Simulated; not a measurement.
## P (puckered monolayer): band edges against the vacuum level

Wanted: ionisation potential and electron affinity of P (puckered monolayer) from density functionals and G0W0.

Main program and level: unnamed code; density functionals and G0W0, plane waves, PAW, Coulomb interaction cut off across the vacuum.

## Step 1: Starting point

The cell holds 4 atoms: 4 P. Cell: a = 4.444 Å, b = 3.283 Å, c = 27.400 Å, α = 90.0°, β = 90.0°, γ = 90.0°. Vacuum lies along c.

The structure was relaxed with PBEsol. The runs that relaxed it are not among those shown. The default PAW set here is soft_2. Its files were made with PBE. The Coulomb interaction is cut off across the vacuum.

## Step 2: PBEsol, 4×6×1 mesh

The cheap functional maps the bands first; the places of the edges decide which points the dearer methods must see.

This step: DFT, PBEsol, plane waves, PAW.

Input file input.yaml:

```yaml
crystal:
  lattice:
    - [4.44437393, 0.0, 0.0]
    - [0.0, 3.2826980345, 0.0]
    - [0.0, 0.0, 27.4]
  atoms:
    - { symbol: P, position: [0.0828742293, 0.0, 0.538556083] }
    - { symbol: P, position: [0.4171257707, 0.5, 0.538556083] }
    - { symbol: P, position: [0.5828742293, 0.5, 0.461443917] }
    - { symbol: P, position: [0.9171257707, 0.0, 0.461443917] }
  periodic: [true, true, false]
kpoints:
  mp_grid: { grid: [4, 6, 1] }
  band_path:
    path: [[0, 0, 0], [0.5, 0, 0], [0.5, 0.5, 0], [0, 0.5, 0], [0, 0, 0]]
    npoints: 10
hamiltonian:
  xc: pbesol
scf:
  occupations: { method: fermi_dirac, width: 0.02 }
  n_extra_bands: 5
output:
  eigenvalues: true
  write_density: true
  write_potential: true
  elf: true
  volumetric_format: npy
```

Command:

```bash
dft run input.yaml --threads 2 --pin off --max-ram 92160MiB --backend cuda --events-out ev --progress --plain --runs-dir out --devices 1 --max-vram 13GiB  # rebuilt from the run's record
```

Numbers of over 12 decimals in the logs are rounded to 6 here.

The log of the run:

```text
scf.n_extra_bands = 5 over 10 filled bands (N_el = 20.0): the run solves 15 bands
GPUs: using 1 of 1 available (devices: 1).
Engine: dft, x86_64-unknown-linux-gnu
Pseudopotentials: kind: paw
Pseudopotential: P, paw, valence charge 5, recommended cutoff 420 eV (normal), P.paw
Functional definition: PBEsol
  exchange = pbesol_x
  correlation = pbesol_c
device memory: the entry about to start is reckoned to put 1.8 GiB on a device that reports 54.4 GiB free (of which the cap on the GPU budget leaves the run 13.0 GiB)
GPU FFT provider: cuFFT
GPU libraries: cuBLAS 13.8.2, cuFFT 12.4.0, cuSOLVER 12.3.4
Crystal: 4 atoms, lattice volume = 399.753 Å³
Basis set: ecut = 420 eV, 7855 PW (Γ)
Bands: 15, of which v1, the nominal top of the filled ones, is band 10 counted from 1 (9 counted from 0)
Symmetry: 8 space group operations
Space group: Pmna (ITA 53), of the structure as read, at distance tolerance 7.4e-5 Å
k-points: 12 of 24
Non-local potential: P, projectors of the file, l = 0: 2, l = 1: 2, l = 2: 2
PAW form: soft (Blöchl's): semilocal exchange-correlation on the pseudo side does not see the compensation charge
PAW frozen core: P, regenerated for the run's functional, and the local potential with it (the file was generated under x = pbe(κ = 0.804, μ = 0.219515), c = pbe(β = 0.066725))
PAW one-centre angular grid: P, 110 points (default); XC on 64 Gauss nodes
Initial density: superposition of atomic densities (neutral atoms: chi_scale 0, normalization atom), corrected by the library's trained network
Initial wavefunctions: pseudopotential atomic-orbital guess
GPU buffer pool allocated for 138240 grid points (all kernels)
GPU transforms: local potential and band sums: pruned to the plane-wave sphere, on 30×24×192
Functional: x = pbesol(κ = 0.804, μ = 0.123457), c = pbesol(β = 0.046)
SCF iter   1: F=—  HF=-2959.909279 eV  |F-HF|=—  |Δ(HF+E_count)|=         —  Δρ=1.46e-3  dr2=1.10e-2  ethr=1.77e-3  ⟨swp⟩=14.0  Hψ=2030  notcnv=0
preconditioner: auto → Resta (q_TF=auto, 1.656 Å⁻¹)  ε∞=1.8  [insulator: Δε(μ)=0.696 eV  Ē_g=9.223 eV  σ=0.020 eV  W_gap=1.00  n_scr=28 (ndim 8)  ℏωp=8.3 eV  f_vac=0.757  D(μ)=0.00/eV (n_scr^D=0)  ε∞_Penn≈1.8  vacuum switching on, ρ_ref=6.2e-3 e/Å³]
SCF iter   2: F=—  HF=-2959.908022 eV  |F-HF|=—  |Δ(HF+E_count)|=   1.26e-3  Δρ=6.45e-4  dr2=1.55e-3  ethr=5.50e-5  ⟨swp⟩=3.8  Hψ=608  notcnv=0
SCF iter   3: F=—  HF=-2959.908097 eV  |F-HF|=—  |Δ(HF+E_count)|=   7.50e-5  Δρ=1.93e-4  dr2=2.01e-4  ethr=7.77e-6  ⟨swp⟩=2.9  Hψ=407  notcnv=0
SCF iter   4: F=—  HF=-2959.908113 eV  |F-HF|=—  |Δ(HF+E_count)|=   1.63e-5  Δρ=5.74e-5  dr2=1.05e-5  ethr=1.01e-6  ⟨swp⟩=2.7  Hψ=309  notcnv=0
SCF iter   5: F=—  HF=-2959.908144 eV  |F-HF|=—  |Δ(HF+E_count)|=   3.06e-5  Δρ=1.64e-5  dr2=7.46e-7  ethr=5.24e-8  ⟨swp⟩=3.4  Hψ=398  notcnv=0
SCF iter   6: F=-2959.908145 eV  HF=-2959.908145 eV  |F-HF|=1.59e-8  |Δ(HF+E_count)|=   1.18e-6  Δρ=2.01e-6  dr2=1.80e-8  ethr=5.00e-10  ⟨swp⟩=8.1  Hψ=879  notcnv=0
SCF 1 converged in 6 iterations: F = -2959.908145 eV  dr2 = 1.80e-8
[...]
device memory: the entry about to start is reckoned to put 3.0 GiB on a device that reports 55.7 GiB free (of which the cap on the GPU budget leaves the run 13.0 GiB)
NSCF: frozen V_eff on 41 k-points, pencils in batches of 32, up to order 68
WARN: The output density's exchange-correlation potential varies sharply where the density is thin. Do not read a vacuum level from v_tot or v_xc, or from such a field of the output density. On a cell that repeats whose density bears no net charge and no dipole along the vacuum's axis use v_es (v_loc + v_h of the components); under efield.dipole_correction with no amplitude use v_es + v_field, which holds any externa [...]
SCF converged after 6 iterations
Free energy (F): -2959.908145 eV
Harris-Foulkes:  -2959.908145 eV  (|F-HF|=1.59e-8)
Internal energy: -2959.908145 eV  (E = F + TS)
E sigma→0 (E₀):  -2959.908145 eV
Fermi energy:    -4.589847 eV
--- Per-component energies (eV) ---
  E_band       = -223.720979
  E_kinetic    = 280.278208
  E_local      = -13821.114630  (includes V_loc(G=0)·N_el)
  E_nonlocal   = 136.534837
  E_hartree    = 6726.241057
  E_xc         = -242.946577
  E_vxc        = -241.288107  (∫ρ·V_xc dr)
  E_paw        = -2216.512670  (= ΣΔE_a)
  E_vpaw       = -30.615906  (= ΣTr[D̂ρ^β])
  E_aug_tail   = 0.000012  (compensation charges beyond the density's cutoff)
  E_ewald      = 6177.427232
  E_core_change = 0.184384  (= ΣΔE_core)
  E_smearing   = -0.000000  (= −TS)
  E_closure    = -0.000000  (closes the sum)
  Σ components = -2959.908145   (vs F -2959.908145, Δ=0.00e0)
--- Band table (eV; the first three rows and the last of 12) ---
  k-point 0: bands = [... 6 lower, -8.4148, -6.8489, -6.6930, -4.9439, -4.2358, -3.4574, -2.2521, -1.5000, ... 1 higher]
  k-point 1: bands = [... 6 lower, -9.4388, -7.8328, -6.7000, -5.0710, -3.9138, -2.9682, -1.1326 (-1.1326°), -0.7537, ... 1 higher]
  k-point 2: bands = [... 6 lower, -8.6093, -7.7608, -6.8378, -5.9160, -4.0612, -3.0456, -2.8463, -2.3127, ... 1 higher]
  k-point 11: bands = [... 6 lower, -9.8417, -9.8417, -6.2307, -6.2307, -2.5909, -2.5909, -0.7672, -0.7672, ... 1 higher]
  ° read free of the cell's end (the report's vacuum.weakly_bound_levels)
```

Wall time 3.8 s (1 × NVIDIA H100 80GB HBM3 (shared by 6 runs) with 2 threads of AMD EPYC 7R13 (Zen 3), shared host); peak memory 1 GiB.

This step gave:

- filled bands: 10
- gap: 0.7013 eV
- valence top at: k = (0.000, 0.050, 0.000)
- conduction bottom at: Γ
- least direct gap: 0.7081 eV
- cell height: 27.4 Å
- thickness between outer atoms: 2.113 Å
- ionisation potential (top face): 4.937 eV
- electron affinity (top face): 4.236 eV

The gap is indirect, with the least direct gap 0.007 eV higher.

The planar mean of the electrostatic potential energy by height above the sheet's middle:

| height above the sheet's middle (Å) | planar mean of the electrostatic potential energy (eV) |
| --- | --- |
| -4.5 | -0.00194 |
| -4.0 | -0.00828 |
| -3.5 | -0.0382 |
| -3.0 | -0.171 |
| -2.5 | -0.811 |
| -2.0 | -3.56 |
| -1.5 | -13.9 |
| -1.0 | -20.5 |
| -0.5 | -11.9 |
| 0.0 | -5.31 |
| 0.5 | -11.9 |
| 1.0 | -20.5 |
| 1.5 | -13.9 |
| 2.0 | -3.56 |
| 2.5 | -0.811 |
| 3.0 | -0.171 |
| 3.5 | -0.0382 |
| 4.0 | -0.00828 |
| 4.5 | -0.00194 |

## Step 3: r2SCAN, 6×8×1 mesh

The meta-GGA depends on the orbitals through the kinetic-energy density, which usually opens the gap somewhat.

This step: DFT, r2SCAN, plane waves, PAW.

Input file input.yaml:

```yaml
crystal:
  lattice:
    - [4.44437393, 0.0, 0.0]
    - [0.0, 3.2826980345, 0.0]
    - [0.0, 0.0, 27.4]
  atoms:
    - { symbol: P, position: [0.0828742293, 0.0, 0.538556083] }
    - { symbol: P, position: [0.4171257707, 0.5, 0.538556083] }
    - { symbol: P, position: [0.5828742293, 0.5, 0.461443917] }
    - { symbol: P, position: [0.9171257707, 0.0, 0.461443917] }
  periodic: [true, true, false]
kpoints:
  mp_grid: { grid: [6, 8, 1] }
  band_path:
    path:
      - [0.0, 0.0, 0.0]
      - [0.5, 0.0, 0.0]
      - [0.5, 0.5, 0.0]
      - [0.0, 0.5, 0.0]
      - [0.0, 0.05, 0.0]
    npoints: 1
hamiltonian:
  xc: r2scan
scf:
  occupations: { method: fixed }
  n_extra_bands: 5
output:
  eigenvalues: true
```

The log of the run:

```text
[...]
GPUs: using 1 of 1 available (devices: 1).
[...]
GPU FFT provider: cuFFT
GPU libraries: cuBLAS 13.8.2, cuFFT 12.4.0, cuSOLVER 12.3.4
Crystal: 4 atoms, lattice volume = 399.753 Å³
Basis set: ecut = 500 eV, 10037 PW (Γ), exchange–correlation on 144×96×800 points (64 copies of the dense FFT grid, shifted against one another)
Bands: 15, of which v1, the nominal top of the filled ones, is band 10 counted from 1 (9 counted from 0)
Symmetry: 8 space group operations
[...]
k-points: 20 of 48
[...]
GPU buffer pool allocated for 172800 grid points (all kernels)
[...]
SCF iter   1: F=—  HF=-3036.455691 eV  |F-HF|=—  |Δ(HF+E_count)|=         —  Δρ=2.29e-3  dr2=2.87e-2  dr2_τ=3.39e-2  ethr=1.77e-3  ⟨swp⟩=7.0  Hψ=2150  notcnv=0  defer=59
[...]
SCF iter   6: F=-3036.485615 eV  HF=-3036.485615 eV  |F-HF|=2.50e-8  |Δ(HF+E_count)|=   1.33e-6  Δρ=1.57e-6  dr2=1.36e-8  dr2_τ=3.61e-10  ethr=5.00e-10  ⟨swp⟩=17.1  Hψ=2377  notcnv=0
SCF 1 converged in 6 iterations: F = -3036.485615 eV  dr2 = 1.36e-8
[...]
NSCF: frozen V_eff on 5 k-points
SCF converged after 6 iterations
Free energy (F): -3036.485615 eV
[...]
Internal energy: -3036.485615 eV  (E = F + TS)
E sigma→0 (E₀):  -3036.485615 eV
Fermi energy:    -5.096372 eV
[...]
--- Band table (eV; the first three rows and the last of 20) ---
  k-point 0: bands = [... 6 lower, -8.7603, -7.0399, -6.9576, -5.0964, -4.1783, -3.2411, -2.0408, -1.4234, ... 1 higher]
  k-point 1: bands = [... 6 lower, -9.6668, -7.8425, -6.9556, -5.1492, -3.9878, -2.3582, -1.7645 (-1.7645°), -0.7659, ... 1 higher]
  k-point 2: bands = [... 6 lower, -9.3604, -8.2375, -6.8826, -5.5712, -3.6339, -3.4302, -1.5082, -1.1555, ... 1 higher]
  k-point 19: bands = [... 6 lower, -10.1254, -10.1254, -6.4528, -6.4528, -2.4321, -2.4321, -0.5865, -0.5865, ... 1 higher]
  ° read free of the cell's end (the report's vacuum.weakly_bound_levels)
```

It took 5.3 s on 1 × NVIDIA H100 80GB HBM3 (shared by 6 runs) with 2 threads; peak memory 1.4 GiB.

Numbers from this step:

```
gap                             : 0.9157 eV
valence top at                  : k = (0.000, 0.050, 0.000)
conduction bottom at            : Γ
least direct gap                : 0.9181 eV
cell height                     : 27.40 Å
thickness between outer atoms   : 2.113 Å
ionisation potential (top face) : 5.094 eV
electron affinity (top face)    : 4.178 eV
```

The gap stands +0.21 eV against PBEsol.

## Step 4: HSE06, 4×6×1 mesh

The screened hybrid is the usual rung above semilocal functionals: a quarter of exact exchange, cut off beyond a few ångström.

This step: DFT, HSE06, plane waves, PAW.

Edit input.yaml of step 3 so:

```diff
@@ -12,3 +12,3 @@
 kpoints:
-  mp_grid: { grid: [6, 8, 1] }
+  mp_grid: { grid: [4, 6, 1] }
   band_path:
@@ -22,3 +22,3 @@
 hamiltonian:
-  xc: r2scan
+  xc: hse06
 scf:
@@ -26,2 +26,3 @@
   n_extra_bands: 5
+  convergence: { dr2_threshold: 1.0e-10 }
 output:
```

The log of the run:

```text
[...]
GPUs: using 1 of 1 available (devices: 1).
[...]
davidson cushion auto → on  (no smearing: the cushion is to keep the highest requested band from converging to the state above it; pin scf.eigensolver.cushion to override)
[...]
GPU FFT provider: cuFFT
GPU libraries: cuBLAS 13.8.2, cuFFT 12.4.0, cuSOLVER 12.3.4
Crystal: 4 atoms, lattice volume = 399.753 Å³
Basis set: ecut = 420 eV, 7855 PW (Γ)
[...]
k-point 0: bands = [... 6 lower, -9.1285, -7.4114, -7.2526, -5.3599, -3.9345, -3.0393, -1.6987, -0.9250, ... 1 higher]
  k-point 1: bands = [... 6 lower, -10.2750, -8.4793, -7.2685, -5.5132, -3.5831, -2.5390, -0.5489, -0.1130, ... 1 higher]
  k-point 2: bands = [... 6 lower, -9.3553, -8.4599, -7.4273, -6.4067, -3.7294, -2.6237, -2.3981, -1.8671, ... 1 higher]
  k-point 11: bands = [... 6 lower, -10.7158, -10.7158, -6.7910, -6.7910, -2.1506, -2.1506, -0.1623, -0.1623, ... 1 higher]
  the weakly bound empty levels are not read free of the cell's end (exact_exchange)
[key lines of the parts left out:]
Free energy (F): -3024.404513 eV
Fermi energy:    -5.359928 eV
```

It took 12 s on 1 × NVIDIA H100 80GB HBM3 (shared by 6 runs) with 2 threads; peak memory 1.6 GiB; 14 s of CPU time.

This step gave:

```
gap                             : 1.425 eV
valence top at                  : Γ
conduction bottom at            : Γ
least direct gap                : 1.425 eV
ionisation potential (top face) : 5.360 eV
electron affinity (top face)    : 3.935 eV
```

The gap stands +0.72 eV against PBEsol.

## Step 5: PBE0, 4×6×1 mesh

PBE0 differs from HSE06 by long-range exchange, so the pair shows what that tail is worth.

This step: DFT, PBE0, plane waves, PAW.

Edit input.yaml of step 4 so:

```diff
@@ -22,3 +22,3 @@
 hamiltonian:
-  xc: hse06
+  xc: pbe0
 scf:
@@ -26,4 +26,7 @@
   n_extra_bands: 5
-  convergence: { dr2_threshold: 1.0e-10 }
 output:
   eigenvalues: true
+  write_density: true
+  write_potential: true
+  elf: true
+  volumetric_format: npy
```

The log of the run:

```text
[...]
GPUs: using 1 of 1 available (devices: 1).
[...]
GPU FFT provider: cuFFT
GPU libraries: cuBLAS 13.8.2, cuFFT 12.4.0, cuSOLVER 12.3.4
Crystal: 4 atoms, lattice volume = 399.753 Å³
Basis set: ecut = 420 eV, 7855 PW (Γ)
Bands: 15, of which v1, the nominal top of the filled ones, is band 10 counted from 1 (9 counted from 0)
Symmetry: 8 space group operations
[...]
k-points: 12 of 24
[...]
k-point 0: bands = [... 6 lower, -9.5084, -7.8050, -7.6102, -5.7079, -3.5955, -2.6931, -1.3448, -0.5498, ... 1 higher]
  k-point 1: bands = [... 6 lower, -10.6977, -8.8551, -7.6476, -5.8637, -3.2384, -2.1913, -0.1779, 0.1999, ... 1 higher]
  k-point 2: bands = [... 6 lower, -9.7544, -8.8341, -7.8029, -6.7754, -3.3965, -2.2645, -2.0451, -1.5018, ... 1 higher]
  k-point 11: bands = [... 6 lower, -11.1390, -11.1390, -7.1644, -7.1644, -1.7972, -1.7972, 0.2220, 0.2220, ... 1 higher]
  the weakly bound empty levels are not read free of the cell's end (exact_exchange)
[key lines of the parts left out:]
Free energy (F): -3025.120889 eV
Fermi energy:    -5.707923 eV
```

Run time: 15 s. Hardware: 1 × NVIDIA H100 80GB HBM3 (shared by 6 runs) with 2 threads; peak memory 1.6 GiB; 18 s of CPU time.

Numbers from this step:

```yaml
gap: 2.112 eV
valence_top_at: k = (0.000, 0.050, 0.000)
conduction_bottom_at: Γ
least_direct_gap: 2.112 eV
ionisation_potential_top_face: 5.708 eV
electron_affinity_top_face: 3.596 eV
```

The gap stands +1.41 eV against PBEsol.

## Step 6: G0W0@PBEsol, 182 bands, 6×8×1 mesh

G0W0 replaces the xc potential by the self-energy, built once from these orbitals. Only a window of levels is corrected, while the sums run over the empty bands that the input names.

This step: G0W0 on PBEsol, plane waves, PAW.

Input file input.yaml:

```yaml
crystal:
  lattice:
    - [4.44437393, 0.0, 0.0]
    - [0.0, 3.2826980345, 0.0]
    - [0.0, 0.0, 27.4]
  atoms:
    - { symbol: P, position: [0.0828742293, 0.0, 0.538556083] }
    - { symbol: P, position: [0.4171257707, 0.5, 0.538556083] }
    - { symbol: P, position: [0.5828742293, 0.5, 0.461443917] }
    - { symbol: P, position: [0.9171257707, 0.0, 0.461443917] }
  periodic: [true, true, false]
kpoints:
  mp_grid: { grid: [6, 8, 1] }
hamiltonian:
  xc: pbesol
scf:
  occupations: { method: fixed }
gw:
  n_empty_bands: 172
  ecut_chi: 33.0
  qp_bands: [v2, c2]
  qp_kpoints: band_edges
  screening: { model: contour_deformation }
```

The log of the run:

```text
GPUs: using 1 of 1 available (devices: 1).
[...]
GPU FFT provider: cuFFT
GPU libraries: cuBLAS 13.8.2, cuFFT 12.4.0, cuSOLVER 12.3.4
Crystal: 4 atoms, lattice volume = 399.753 Å³
Basis set: ecut = 420 eV, 7855 PW (Γ)
Bands: 14, of which v1, the nominal top of the filled ones, is band 10 counted from 1 (9 counted from 0)
Symmetry: 8 space group operations
[...]
k-points: 20 of 48
[...]
16    12     -2.2329    -8.7450    -3.7473   -13.6637  0.6833    -1.2604    -1.0615  root ?
    19     9     -6.2393   -15.4447     2.0947   -13.2344  0.6736    -6.3562    -6.3549  root
    19    10     -6.2393   -15.4447     2.0947   -13.2344  0.6736    -6.3562    -6.3549  root
    19    11     -2.5980    -7.4271    -3.8128   -11.9006  0.6924    -1.7811    -1.9373  root ?
    19    12     -2.5980    -7.4271    -3.8128   -11.9006  0.6924    -1.7811    -1.9373  root ?
[key lines of the parts left out:]
SCF converged after 6 iterations
Free energy (F): -2959.926086 eV
Fermi energy:    -4.952811 eV
```

The job ended after 21 s (1 × NVIDIA H100 80GB HBM3 (shared by 6 runs) with 2 threads; peak memory 1.7 GiB; 32 s of CPU time).

This step gave:

```
bands summed                                 : 182
plane waves in the screening matrix          : 183
G0W0 gap on the mesh                         : 1.261 eV
k of the valence top                         : 0, 0, 0
k of the conduction bottom                   : 0, 0, 0
starting gap on the mesh                     : 0.7103 eV
least direct G0W0 gap on the computed points : 1.261 eV
```

The gap on the mesh goes from 0.71 eV to 1.26 eV, a correction of +0.55 eV. The program marks an edge row as in doubt. Between the two edge states, bare exchange in place of the xc potential would open the gap by 4.90 eV, and correlation takes back 4.35 eV.

[end of part 1 of 2]

[Paths, hosts, dates, memory and timing lines, banners, echoed tables and standing remarks are left out of the program output.]

[Logs are printed without paths, hosts, clocks, repeated set-up lines and the standing remarks that a program may print on its own settings, such as how far it seeks lower states.]

[Runs of the session that timed out or met a known fault of the program may be left out.]

[Cells called generated may have been cut or substituted from an entry of the Crystallography Open Database or the Materials Project.]

[Hosts, paths, dates, database ids (printed as entryN), source tags and the programs' standing remarks are cut or masked in the printed files.]
